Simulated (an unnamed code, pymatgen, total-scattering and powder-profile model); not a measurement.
**RbRuF3 from bulk to particle**

Space group Pm-3m (no. 221), a = 4.1844 Å.

```
site  atom    x    y    z
  1b    Ru  1/2  1/2  1/2
  1a    Rb    0    0    0
  3c     F  1/2    0  1/2
```

A made-up structure: cell and coordinates come from a PBEsol relaxation of a made-up starting structure.

The strongest bulk X-ray lines for comparison, Q = 2π/d in Å⁻¹: 1.502 (100), 2.124 (110), 2.601 (111), 3.003 (200), 3.358 (210), 3.678 (211), 4.247 (220), 4.748 (310), 5.202 (222).

Particles are cut from the crystal about its first atom and not relaxed, so they need not be stoichiometric, and a nominal size takes in whole layers of atoms alone. The x-ray intensity is calculated by the Debye equation, I(Q) = Σ fi fj sin(Qr)/(Qr), with B = 0.51 Å², in vacuum. Maxima above Q = 0.8 Å⁻¹ and a tenth of the highest that stand out by 2 % of it or more (shoulders and weak bumps aren't listed), 20 at most, are given as Q in Å⁻¹ (height with the highest as 100, FWHM above the lower neighbouring dip in Å⁻¹, a dash where overlap or the end of the range hides it). Those well below the first Bragg line are fringes of the particle's shape; in small particles that line itself broadens and may shift down.

A sphere (diameter 10 Å), Ru7Rb8F30, 45 atoms:

1.13 (46, -), 2.08 (100, -), 3.13 (56, -), 5.51 (36, -), 6.58 (28, -), 9.03 (18, -).

A sphere (diameter 36 Å), Ru341Rb304F1008, 1653 atoms:

1.49 (11, 0.17), 2.12 (100, 0.19), 3.00 (43, 0.19), 3.67 (46, 0.19), 4.24 (30, 0.19), 4.74 (22, 0.19), 5.20 (12, 0.19), 5.61 (25, 0.19), 6.37 (13, 0.18), 6.71 (12, 0.17), 7.65 (13, -).

A plate (diameter 25.6 Å, thickness along c 5.6 Å), Ru29Rb64F118, 211 atoms:

2.13 (100, 0.37), 3.01 (53, 0.23), 3.63 (44, 0.45), 4.24 (33, -), 4.75 (31, 0.27), 5.58 (27, -), 6.38 (19, -), 7.63 (18, -), 9.18 (12, -).

Another particle, a sphere, gives: 1.17 (14, -), 2.10 (100, 0.45), 2.97 (46, 0.44), 3.66 (51, 0.34), 4.22 (33, 0.28), 4.74 (27, -), 5.60 (28, 0.44), 6.49 (19, 0.64), 7.56 (18, -), 9.17 (12, -).

**Question.** How large is it?

Scherrer's relation in Q reads D ≈ 2π × 0.9/ΔQ. The narrowest strong maximum with a readable width, at 4.22 Å⁻¹ with ΔQ = 0.28 Å⁻¹, gives 20 Å. That is rough: merged lines widen a maximum, a width read above overlapping tails runs narrow, and for a sphere the mean column length is 3/4 of the diameter; in other shapes each line measures the size along its own normal. The particle was a sphere (diameter 16 Å), Ru27Rb32F84, 143 atoms.

Small-angle scattering of one of these particles (intensity per atom):

```csv
Q (Å⁻¹),I
0.020,6.81e+04
0.024,6.79e+04
0.029,6.77e+04
0.036,6.73e+04
0.043,6.68e+04
0.053,6.61e+04
0.064,6.5e+04
0.078,6.34e+04
0.094,6.11e+04
0.115,5.79e+04
0.139,5.34e+04
0.169,4.74e+04
0.205,3.95e+04
0.249,2.99e+04
0.303,1.94e+04
0.367,9.49e+03
0.446,2.6e+03
0.542,69.9
0.658,428
0.798,459
0.969,15.2
1.177,150
1.429,101
```

Q: What do the Guinier range and the first minimum give?

ln I against Q² below Q Rg ≈ 1.1 gives Rg = 6.2 Å (from the coordinates, 6.1 Å). A uniform sphere has Rg = √(3/5) R, so R ≈ 8.0 Å, and its first minimum at QR = 4.49; the minimum of the full curve, at 0.567 Å⁻¹, gives R ≈ 7.9 Å. It is the sphere (diameter 16 Å).

Wall times in the study that this comes from, which may hold more runs than are used here (RbRuF3), all on 4 threads of Intel Xeon at 2.60GHz (Ice Lake), shared host:

| program | run | level | atoms | k-mesh | cutoff | wall time |
| --- | --- | --- | --- | --- | --- | --- |
| pymatgen | X-ray powder pattern | – | – | – | – | 1.5 s |
| unnamed code | cell relaxation | PBEsol | 5 | 6×6×6 | 420 eV | 4.2 s |

[Logs are printed without paths, hosts, clocks, repeated set-up lines and the standing remarks that a program may print on its own settings, such as how far it seeks lower states.]

[A formula made up here can match a known compound.]
